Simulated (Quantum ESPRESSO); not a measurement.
# HfPbO3 (Pm-3m): zone-centre phonons, part 2 of 3

Aim: the zone-centre modes of HfPbO3 (Pm-3m).

Quantum ESPRESSO 7.5; DFT LDA, scalar-relativistic, plane waves, PseudoDojo norm-conserving pseudopotentials.

So far. Step 2 (A probe with smearing): A gap of 2.3 eV opens on this mesh, so the crystal is taken as an insulator; the start stands at -11 GPa. Step 4 (Ground state): The cell stands at -0.004 GPa, close enough for phonons.

## Step 5: Linear response at Γ

At q = 0 one unit cell holds all displacements; symmetry groups them into irreducible representations that are solved one by one. The response to a field gives ε∞ and the Born charges, which polar modes need.

Input file ph.in:

```
phonons
&inputph
   prefix = 'x'
   outdir = './tmp'
   fildyn = 'g.dyn'
   tr2_ph = 1.0d-18
   epsil = .true.
/
0.000000000000 0.000000000000 0.000000000000
```

The run is started by

```
> OMP_NUM_THREADS=1 mpirun -n 4 ph.x -nk 4 -in ph.in > ph.out
```

The program printed:

```text
[banners, grids, parts of the stress and lines that vanish by symmetry left out]
[banner, memory and clock lines left out]
Program PHONON v.7.5

     ./tmp/x.save/

     IMPORTANT: XC functional enforced from input :
     Exchange-correlation= PW
                           (   1   4   0   0   0   0   0)
     Any further DFT definition will be discarded
     Please, verify this is what you really want

     G-vector sticks info

     Reading collected, re-writing distributed wavefunctions in ./tmp/

     Number and degeneracy of irreps per q-point
       N         xq(1)         xq(2)         xq(3)   N irreps
       1   0.000000000   0.000000000   0.000000000       5
        3   3   3   3   3

     Calculation of q =    0.0000000   0.0000000   0.0000000

     phonons

     bravais-lattice index     =            1
     lattice parameter (alat)  =       7.6786  a.u.
     unit-cell volume          =     452.7316 (a.u.)^3
     number of atoms/cell      =            5
     number of atomic types    =            3
     kinetic-energy cut-off    =      92.0000  Ry
     charge density cut-off    =     368.0000  Ry
     convergence threshold     =      1.0E-18
     beta                      =       0.7000
     number of iterations used =            4
     Exchange-correlation= PW
                           (   1   4   0   0   0   0   0)

     celldm(1)=    7.67857  celldm(2)=    0.00000  celldm(3)=    0.00000
     celldm(4)=    0.00000  celldm(5)=    0.00000  celldm(6)=    0.00000

     crystal axes: (cart. coord. in units of alat)
               a(1) = (  1.0000  0.0000  0.0000 )
               a(2) = (  0.0000  1.0000  0.0000 )
               a(3) = (  0.0000  0.0000  1.0000 )

     reciprocal axes: (cart. coord. in units 2 pi/alat)
               b(1) = (  1.0000  0.0000  0.0000 )
               b(2) = (  0.0000  1.0000  0.0000 )
               b(3) = (  0.0000  0.0000  1.0000 )

     Atoms inside the unit cell:

     Cartesian axes

     site n.  atom      mass           positions (alat units)
        1  Hf    178.4900   tau(    1) = (    0.50000    0.50000    0.50000  )
        2  Pb    207.2000   tau(    2) = (    0.00000    0.00000    0.00000  )
        3  O      15.9990   tau(    3) = (    0.00000    0.50000    0.50000  )
        4  O      15.9990   tau(    4) = (    0.50000    0.00000    0.50000  )
        5  O      15.9990   tau(    5) = (    0.50000    0.50000    0.00000  )

     Computing dynamical matrix for
                    q = (   0.0000000   0.0000000   0.0000000 )

     49 Sym.Ops. (with q -> -q+G )

     G cutoff =  549.6024  (  54171 G-vectors)     FFT grid: ( 48, 48, 48)
     number of k points=    35
                       cart. coord. in units 2pi/alat
        k(    1) = (   0.0000000   0.0000000   0.0000000), wk =   0.0039062
        k(    2) = (   0.0000000   0.0000000   0.1250000), wk =   0.0234375
        k(    3) = (   0.0000000   0.0000000   0.2500000), wk =   0.0234375
        [... further k-points left out ...]

     PseudoPot. # 1 for Hf read from file:
     ./pseudo/Hf.upf
     Pseudo is Norm-conserving + core correction, Zval = 12.0

     PseudoPot. # 2 for Pb read from file:
     ./pseudo/Pb.upf
     Pseudo is Norm-conserving + core correction, Zval = 14.0

     PseudoPot. # 3 for O  read from file:
     ./pseudo/O.upf
     Pseudo is Norm-conserving + core correction, Zval =  6.0

     Mode symmetry, O_h (m-3m)  point group:

     Electric field:
     Dielectric constant
     Born effective charges as d Force / d E

     Atomic displacements:
     There are    5 irreducible representations

     Representation     1      3 modes -  To be done

     Representation     2      3 modes -  To be done

     Representation     3      3 modes -  To be done

     Representation     4      3 modes -  To be done

     Representation     5      3 modes -  To be done

     Alpha used in Ewald sum =   2.8000

     Electric Fields Calculation

      iter #   1   av.it.:   8.3
      thresh= 1.000E-02 alpha_mix =  0.700 |ddv_scf|^2 =  1.215E-07

      [... iterations left out ...]
      iter #   9   av.it.:  15.6
      thresh= 1.837E-10 alpha_mix =  0.700 |ddv_scf|^2 =  1.812E-19

     End of electric fields calculation

          Dielectric constant in cartesian axis

          (       6.652552090       0.000000000       0.000000000 )
          (       0.000000000       6.652552090       0.000000000 )
          (       0.000000000       0.000000000       6.652552090 )

          Effective charges (d Force / dE) in cartesian axis without acoustic sum rule applied (asr)

           atom    1  Hf    Mean Z*:        5.69660
      Ex  (        5.69660        0.00000        0.00000 )
      Ey  (        0.00000        5.69660        0.00000 )
      Ez  (        0.00000        0.00000        5.69660 )
           atom    2  Pb    Mean Z*:        3.91796
      Ex  (        3.91796        0.00000        0.00000 )
      Ey  (        0.00000        3.91796        0.00000 )
      Ez  (        0.00000        0.00000        3.91796 )
           atom    3  O     Mean Z*:       -3.20531
      Ex  (       -4.58944        0.00000        0.00000 )
      Ey  (        0.00000       -2.51325        0.00000 )
      Ez  (        0.00000        0.00000       -2.51325 )
           atom    4  O     Mean Z*:       -3.20531
      Ex  (       -2.51325        0.00000        0.00000 )
      Ey  (        0.00000       -4.58944        0.00000 )
      Ez  (        0.00000        0.00000       -2.51325 )
           atom    5  O     Mean Z*:       -3.20531
      Ex  (       -2.51325        0.00000        0.00000 )
      Ey  (        0.00000       -2.51325        0.00000 )
      Ez  (        0.00000        0.00000       -4.58944 )

          Effective charges Sum: Mean:       -0.00138
             -0.00138        0.00000        0.00000
              0.00000       -0.00138        0.00000
              0.00000        0.00000       -0.00138

          Effective charges (d Force / dE) in cartesian axis with asr applied:
           atom    1  Hf    Mean Z*:        5.69688
      E*x (        5.69688        0.00000        0.00000 )
      E*y (        0.00000        5.69688        0.00000 )
      E*z (        0.00000        0.00000        5.69688 )
           atom    2  Pb    Mean Z*:        3.91824
      E*x (        3.91824        0.00000        0.00000 )
      E*y (        0.00000        3.91824        0.00000 )
      E*z (        0.00000        0.00000        3.91824 )
           atom    3  O     Mean Z*:       -3.20504
      E*x (       -4.58916        0.00000        0.00000 )
      E*y (        0.00000       -2.51298        0.00000 )
      E*z (        0.00000        0.00000       -2.51298 )
           atom    4  O     Mean Z*:       -3.20504
      E*x (       -2.51298        0.00000        0.00000 )
      E*y (        0.00000       -4.58916        0.00000 )
      E*z (        0.00000        0.00000       -2.51298 )
           atom    5  O     Mean Z*:       -3.20504
      E*x (       -2.51298        0.00000        0.00000 )
      E*y (        0.00000       -2.51298        0.00000 )
      E*z (        0.00000        0.00000       -4.58916 )

     Representation #   1 modes #   1   2   3

     Self-consistent Calculation

      iter #   1   av.it.:   8.0
      thresh= 1.000E-02 alpha_mix =  0.700 |ddv_scf|^2 =  5.247E-07

      [... iterations left out ...]
      iter #   8   av.it.:  16.1
      thresh= 2.089E-09 alpha_mix =  0.700 |ddv_scf|^2 =  5.639E-19

     End of self-consistent calculation

     Convergence has been achieved

     Representation #   2 modes #   4   5   6

     Self-consistent Calculation

      iter #   1   av.it.:   8.2
      thresh= 1.000E-02 alpha_mix =  0.700 |ddv_scf|^2 =  1.812E-06

      [... iterations left out ...]
      iter #   9   av.it.:  15.0
      thresh= 5.577E-10 alpha_mix =  0.700 |ddv_scf|^2 =  2.727E-19

     End of self-consistent calculation

     Convergence has been achieved

     Representation #   3 modes #   7   8   9

     Self-consistent Calculation

      iter #   1   av.it.:   8.3
      thresh= 1.000E-02 alpha_mix =  0.700 |ddv_scf|^2 =  8.757E-07

      [... iterations left out ...]
      iter #   9   av.it.:  15.5
      thresh= 2.421E-10 alpha_mix =  0.700 |ddv_scf|^2 =  1.972E-19

     End of self-consistent calculation

     Convergence has been achieved

     Representation #   4 modes #  10  11  12

     Self-consistent Calculation

      iter #   1   av.it.:   7.9
      thresh= 1.000E-02 alpha_mix =  0.700 |ddv_scf|^2 =  5.548E-07

      [... iterations left out ...]
      iter #   9   av.it.:  15.5
      thresh= 2.516E-10 alpha_mix =  0.700 |ddv_scf|^2 =  1.981E-19

     End of self-consistent calculation

     Convergence has been achieved

     Representation #   5 modes #  13  14  15

     Self-consistent Calculation

      iter #   1   av.it.:   7.7
      thresh= 1.000E-02 alpha_mix =  0.700 |ddv_scf|^2 =  1.920E-07

      [... iterations left out ...]
      iter #   7   av.it.:  16.0
      thresh= 2.121E-10 alpha_mix =  0.700 |ddv_scf|^2 =  6.564E-20

     End of self-consistent calculation

     Convergence has been achieved

     Number of q in the star =    1
     List of q in the star:
          1   0.000000000   0.000000000   0.000000000

          Dielectric constant in cartesian axis

          (       6.652552090       0.000000000       0.000000000 )
          (       0.000000000       6.652552090       0.000000000 )
          (       0.000000000       0.000000000       6.652552090 )

          Effective charges (d Force / dE) in cartesian axis without acoustic sum rule applied (asr)

           atom    1  Hf    Mean Z*:        5.69660
      Ex  (        5.69660        0.00000        0.00000 )
      Ey  (        0.00000        5.69660        0.00000 )
      Ez  (        0.00000        0.00000        5.69660 )
           atom    2  Pb    Mean Z*:        3.91796
      Ex  (        3.91796        0.00000        0.00000 )
      Ey  (        0.00000        3.91796        0.00000 )
      Ez  (        0.00000        0.00000        3.91796 )
           atom    3  O     Mean Z*:       -3.20531
      Ex  (       -4.58944        0.00000        0.00000 )
      Ey  (        0.00000       -2.51325        0.00000 )
      Ez  (        0.00000        0.00000       -2.51325 )
           atom    4  O     Mean Z*:       -3.20531
      Ex  (       -2.51325        0.00000        0.00000 )
      Ey  (        0.00000       -4.58944        0.00000 )
      Ez  (        0.00000        0.00000       -2.51325 )
           atom    5  O     Mean Z*:       -3.20531
      Ex  (       -2.51325        0.00000        0.00000 )
      Ey  (        0.00000       -2.51325        0.00000 )
      Ez  (        0.00000        0.00000       -4.58944 )

          Effective charges Sum: Mean:       -0.00138
             -0.00138        0.00000        0.00000
              0.00000       -0.00138        0.00000
              0.00000        0.00000       -0.00138

          Effective charges (d Force / dE) in cartesian axis with asr applied:
           atom    1  Hf    Mean Z*:        5.69688
      E*x (        5.69688        0.00000        0.00000 )
      E*y (        0.00000        5.69688        0.00000 )
      E*z (        0.00000        0.00000        5.69688 )
           atom    2  Pb    Mean Z*:        3.91824
      E*x (        3.91824        0.00000        0.00000 )
      E*y (        0.00000        3.91824        0.00000 )
      E*z (        0.00000        0.00000        3.91824 )
           atom    3  O     Mean Z*:       -3.20504
      E*x (       -4.58916        0.00000        0.00000 )
      E*y (        0.00000       -2.51298        0.00000 )
      E*z (        0.00000        0.00000       -2.51298 )
           atom    4  O     Mean Z*:       -3.20504
      E*x (       -2.51298        0.00000        0.00000 )
      E*y (        0.00000       -4.58916        0.00000 )
      E*z (        0.00000        0.00000       -2.51298 )
           atom    5  O     Mean Z*:       -3.20504
      E*x (       -2.51298        0.00000        0.00000 )
      E*y (        0.00000       -2.51298        0.00000 )
      E*z (        0.00000        0.00000       -4.58916 )

     Diagonalizing the dynamical matrix

     q = (    0.000000000   0.000000000   0.000000000 )

 **************************************************************************
     freq (    1) =      -3.583554 [THz] =    -119.534506 [cm-1]
     freq (    2) =      -3.583554 [THz] =    -119.534506 [cm-1]
     freq (    3) =      -3.583554 [THz] =    -119.534506 [cm-1]
     freq (    4) =      -0.049485 [THz] =      -1.650626 [cm-1]
     freq (    5) =      -0.049485 [THz] =      -1.650626 [cm-1]
     freq (    6) =      -0.049485 [THz] =      -1.650626 [cm-1]
     freq (    7) =       3.292004 [THz] =     109.809420 [cm-1]
     freq (    8) =       3.292004 [THz] =     109.809420 [cm-1]
     freq (    9) =       3.292004 [THz] =     109.809420 [cm-1]
     freq (   10) =       4.320704 [THz] =     144.123170 [cm-1]
     freq (   11) =       4.320704 [THz] =     144.123170 [cm-1]
     freq (   12) =       4.320704 [THz] =     144.123170 [cm-1]
     freq (   13) =      17.878135 [THz] =     596.350400 [cm-1]
     freq (   14) =      17.878135 [THz] =     596.350400 [cm-1]
     freq (   15) =      17.878135 [THz] =     596.350400 [cm-1]
 **************************************************************************

     Mode symmetry, O_h (m-3m)  point group:

     freq (   1-   3) =       -119.5  [cm-1]   --> T_1u G_15  G_4- I
     freq (   4-   6) =         -1.7  [cm-1]   --> T_1u G_15  G_4- I
     freq (   7-   9) =        109.8  [cm-1]   --> T_2u G_25  G_5-
     freq (  10-  12) =        144.1  [cm-1]   --> T_1u G_15  G_4- I
     freq (  13-  15) =        596.4  [cm-1]   --> T_1u G_15  G_4- I
```

Wall time 20 min (4 MPI ranks of Arm Neoverse V2, shared host).

Numbers from this step:

* miss of the charge sum rule: 0.001380 e
* largest acoustic frequency at the zone centre before the sum rule: -1.65 cm⁻¹
* highest optical zone-centre mode (no LO-TO term): 596.4 cm⁻¹
* lowest optical zone-centre mode: -119.5 cm⁻¹
* mean high-frequency dielectric constant: 6.653
* largest Born charge in size (third of the trace): 5.697 e

Born charge (rows field, columns displacement), before the sum rule (e), principal values of the symmetric part by kind of site:

```tsv
atom	atoms with these values	low	middle	high	mean
Hf1	1	5.70	5.70	5.70	5.70
Pb2	1	3.92	3.92	3.92	3.92
O3	3	-4.59	-2.51	-2.51	-3.21
```

In full for Pb2:

```
3.92 0.00 0.00
0.00 3.92 0.00
0.00 0.00 3.92
```

High-frequency dielectric tensor:

```
6.65 0.00 0.00
0.00 6.65 0.00
0.00 0.00 6.65
```

The acoustic modes at Γ come out as far as 1.6 cm⁻¹ from zero, where they should vanish, a small numerical error; the Born charges miss their sum rule by 0.0014 e, which is good. The lowest optical mode is imaginary, 120i cm⁻¹, an instability at this level and on this k mesh.

## Step 6: Modes with the sum rule

A rigid shift of the crystal must cost nothing, but grids and finite bases break this; the acoustic sum rule is imposed before the matrix is diagonalised again. With Born charges the intensities follow; a static dielectric tensor has no meaning with imaginary modes.

Input file dynmat.in:

```
&input
   fildyn = 'g.dyn'
   asr = 'simple'
   fileig = 'dynmat.eig'
   lperm = .true.
/
```

The run is started by

```
> dynmat.x -in dynmat.in > dynmat.out
```

The program printed:

```text
[banner, memory and clock lines left out]
Program DYNMAT v.7.5

     Reading Dynamical Matrix from file g.dyn
     ...Force constants read
     ...epsilon and Z* read
     A direction for q was not specified:TO-LO splitting will be absent

     Polarizability (A^3 units)
     multiply by 0.346719 for Clausius-Mossotti correction
        30.177199    0.000000    0.000000
         0.000000   30.177199    0.000000
         0.000000    0.000000   30.177199

     IR activities are in (D/A)^2/amu units

# mode   [cm-1]    [THz]      IR
    1   -119.45   -3.5810   22.8213
    2   -119.45   -3.5810   22.8213
    3   -119.45   -3.5810   22.8213
    4      0.00    0.0000    0.0000
    5      0.00    0.0000    0.0000
    6      0.00    0.0000    0.0000
    7    109.96    3.2966    0.0000
    8    109.96    3.2966    0.0000
    9    109.96    3.2966    0.0000
   10    144.16    4.3217   11.3186
   11    144.16    4.3217   11.3186
   12    144.16    4.3217   11.3186
   13    596.37   17.8786   20.3475
   14    596.37   17.8786   20.3475
   15    596.37   17.8786   20.3475

Electronic dielectric permittivity tensor (relative, adimensional)
         6.652552    0.000000    0.000000
         0.000000    6.652552    0.000000
         0.000000    0.000000    6.652552

 ... with zone-center polar mode contributions
        25.786844   -0.000000   -0.000000
        -0.000000   25.786844    0.000000
        -0.000000    0.000000   25.786844

[end of the log left out, with the tail of the file of modes that dynmat.x writes under the same name]
```

Elapsed: 0.45 s, on 1 thread.

Unit eigenvectors of the mass-weighted matrix after the sum rule; no LO-TO term. The modes at Γ (shares of kinetic energy by element, %) (negative means imaginary):

```tsv
mode	frequency (cm⁻¹)	Hf %	Pb %	O %
1	-119.4	5	33	62
2	-119.4	5	33	62
3	-119.4	5	33	62
4	0.0	41	48	11
5	0.0	41	48	11
6	0.0	41	48	11
7	110.0	0	0	100
8	110.0	0	0	100
9	110.0	0	0	100
10	144.2	51	20	29
11	144.2	51	20	29
12	144.2	51	20	29
13	596.4	3	0	97
14	596.4	3	0	97
15	596.4	3	0	97
```

Displacements in mode 1 (-119.4 cm⁻¹), the largest set to 1:
```
Hf1  0.00 -0.01 -0.13
Pb2  0.00  0.02  0.30
O3   0.00 -0.07 -1.00
O4   0.00 -0.03 -1.00
O5   0.00 -0.07 -0.43
```

Displacements in mode 12 (144.2 cm⁻¹), the largest set to 1:
```
Hf1  0.03 -0.08  0.56
Pb2 -0.02  0.04 -0.32
O3   0.00  0.14 -1.00
O4  -0.05  0.01 -1.00
O5  -0.05  0.14 -0.09
```

Degenerate modes summed, no LO-TO term; imaginary modes left out. Infrared lines, with heights relative to the strongest:

```tsv
position (cm⁻¹)	lines merged	IR intensity, relative
110	3	0.0
144	3	56
596	3	100
```

The rule moves no optical mode by more than 0.2 cm⁻¹.

## Step 7: The LO-TO splitting (1 0 0)

A longitudinal polar mode sets up a macroscopic field that stiffens it; the term hangs on the direction from which q goes to zero.

Input file dynmat.in:

```
&input
   fildyn = 'g.dyn'
   asr = 'simple'
   fileig = 'dynmat.eig'
   q(1) = 1.0
   q(2) = 0.0
   q(3) = 0.0
/
```

The run is started by

```
> dynmat.x -in dynmat.in > dynmat.out
```

The program printed:

```text
[banner, memory and clock lines left out]
Program DYNMAT v.7.5

     Reading Dynamical Matrix from file g.dyn
     ...Force constants read
     ...epsilon and Z* read

     Polarizability (A^3 units)
     multiply by 0.346719 for Clausius-Mossotti correction
        30.177199    0.000000    0.000000
         0.000000   30.177199    0.000000
         0.000000    0.000000   30.177199

     IR activities are in (D/A)^2/amu units

# mode   [cm-1]    [THz]      IR
    1   -119.45   -3.5810   22.8213
    2   -119.45   -3.5810   22.8213
    3      0.00    0.0000    0.0000
    4      0.00    0.0000    0.0000
    5      0.00    0.0000    0.0000
    6     82.80    2.4822    0.3992
    7    109.96    3.2966    0.0000
    8    109.96    3.2966    0.0000
    9    109.96    3.2966    0.0000
   10    144.16    4.3217   11.3186
   11    144.16    4.3217   11.3186
   12    340.54   10.2090   14.8484
   13    596.37   17.8786   20.3475
   14    596.37   17.8786   20.3475
   15    706.92   21.1928   39.2396

[end of the log left out, with the tail of the file of modes that dynmat.x writes under the same name]
```

Wall time 0.45 s (1 thread).

Read from the output:

* highest mode moved by the LO-TO term: 706.9 cm⁻¹

Zone-centre frequencies as printed; negative means imaginary. Modes:

```tsv
mode	frequency (cm⁻¹)
1	-119.5
2	-119.5
3	0
4	0
5	0
6	82.8
7	110
8	110
9	110
10	144.2
11	144.2
12	340.5
13	596.4
14	596.4
15	706.9
```

The field moves 3 modes; the highest of them now lies at 707 cm⁻¹, where the highest that moved away lay at 596.

(Part 2 of 3 ends here.)

[Host names and launcher messages were left out of these logs when they were recorded.]

[Logs are printed without paths, hosts, clocks, repeated set-up lines and the standing remarks that a program may print on its own settings, such as how far it seeks lower states.]

[Hosts, paths, dates, database ids (printed as entryN), source tags and the programs' standing remarks are cut or masked in the printed files.]
